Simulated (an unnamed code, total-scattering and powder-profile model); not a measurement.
# Local structure from G(r)

The sample is crystalline BeCo3B. Simulated PDF in the usual small-box form: Gaussian pair peaks weighted by bi bj/⟨b⟩² (atomic numbers for X-rays), the baseline −4πρ₀r, resolution damping and a Fourier cut at Qmax. Settings: neutron weights (absorption by B left out), Uiso Co 0.0081, B 0.0124, Be 0.0127 Å², Qmax 40 Å⁻¹, Qdamp 0.017 Å⁻¹, Qbroad 0.01 Å⁻¹, δ₂ 1 Å², r up to 15.0 Å.

r in Å, G in Å⁻²: 1.00 -1.2, 1.20 -1.5, 1.40 -1.7, 1.60 -1.6, 1.80 0.8, 2.00 -0.8, 2.20 -2.6, 2.40 -1.1, 2.60 5.2, 2.80 0.1, 3.00 -1.2, 3.20 2.5, 3.40 -0.6, 3.60 0.0, 3.80 0.2, 4.00 -1.2, 4.20 0.1, 4.40 0.9, 4.60 3.0, 4.80 -4.1, 5.00 -4.2, 5.20 1.1, 5.40 0.4, 5.60 -0.6, 5.80 1.1, 6.00 3.2, 6.20 3.4, 6.40 -0.5, 6.60 -2.6, 6.80 1.2, 7.00 2.9, 7.20 -5.6, 7.40 -5.2, 7.60 -1.6, 7.80 2.0, 8.00 3.3, 8.20 4.4, 8.40 2.7, 8.60 -1.5, 8.80 -4.9, 9.00 -2.8, 9.20 0.3, 9.40 5.8, 9.60 4.6, 9.80 -3.4, 10.00 -1.3, 10.20 -1.7, 10.40 -6.7, 10.60 -3.5, 10.80 3.7, 11.00 7.0, 11.20 2.7, 11.40 0.7, 11.60 -2.7, 11.80 0.2, 12.00 2.2, 12.20 -0.1, 12.40 -0.4, 12.60 -4.1, 12.80 -8.8, 13.00 -0.8, 13.20 6.3, 13.40 3.2, 13.60 3.7, 13.80 1.1, 14.00 0.2, 14.20 0.2, 14.40 -1.8, 14.60 -1.5, 14.80 -6.8, 15.00 0.7

**Question.** Assign the peaks at low r and give the coordination.

| maximum (Å) | G (Å⁻²) | heaviest pairs near it |
| --- | --- | --- |
| 1.85 | 1.1 | Co–B 1.856 Å, 2 per Co on average |
| 2.62 | 5.3 | Co–Be 2.625 Å, 4 per Co on average; Co–Co 2.625 Å, 8 per Co on average |
| 3.21 | 2.5 | B–Be 3.215 Å, 8 per B on average |
| 3.71 | 1.1 | Be–Be 3.712 Å, 6 per Be on average; B–B 3.712 Å, 6 per B on average; Co–Co 3.712 Å, 6 per Co on average |
| 4.15 | 0.3 | Co–B 4.150 Å, 8 per Co on average |

Weights bi bj/⟨b⟩² an atom pair: Co–Co 0.37, Co–B 0.78, Co–Be 1.15, B–B 1.66, B–Be 2.44, Be–Be 3.59.

Below the shortest distance G follows −4πρ₀r with ρ₀ = 0.0977 Å⁻³, a slope of -1.228 Å⁻³. The cut at Qmax adds ripples of period 2π/Qmax = 0.16 Å.

The structure:

Space group Pm-3m (no. 221), a = 3.7123 Å.

```
site  atom    x    y    z
  3c    Co  1/2  1/2    0
  1b     B  1/2  1/2  1/2
  1a    Be    0    0    0
```

A made-up structure: cell and coordinates come from a PBE relaxation of a made-up starting structure.

The run (unnamed code, cell relaxation, PBE, spin-polarised, BeCo3B, 5 atoms, k-mesh 8×8×8, cutoff 420 eV) took 19 s on 4 threads of Arm Neoverse V2, shared host.

[Logs are printed without paths, hosts, clocks, repeated set-up lines and the standing remarks that a program may print on its own settings, such as how far it seeks lower states.]

[A formula made up here can match a known compound.]
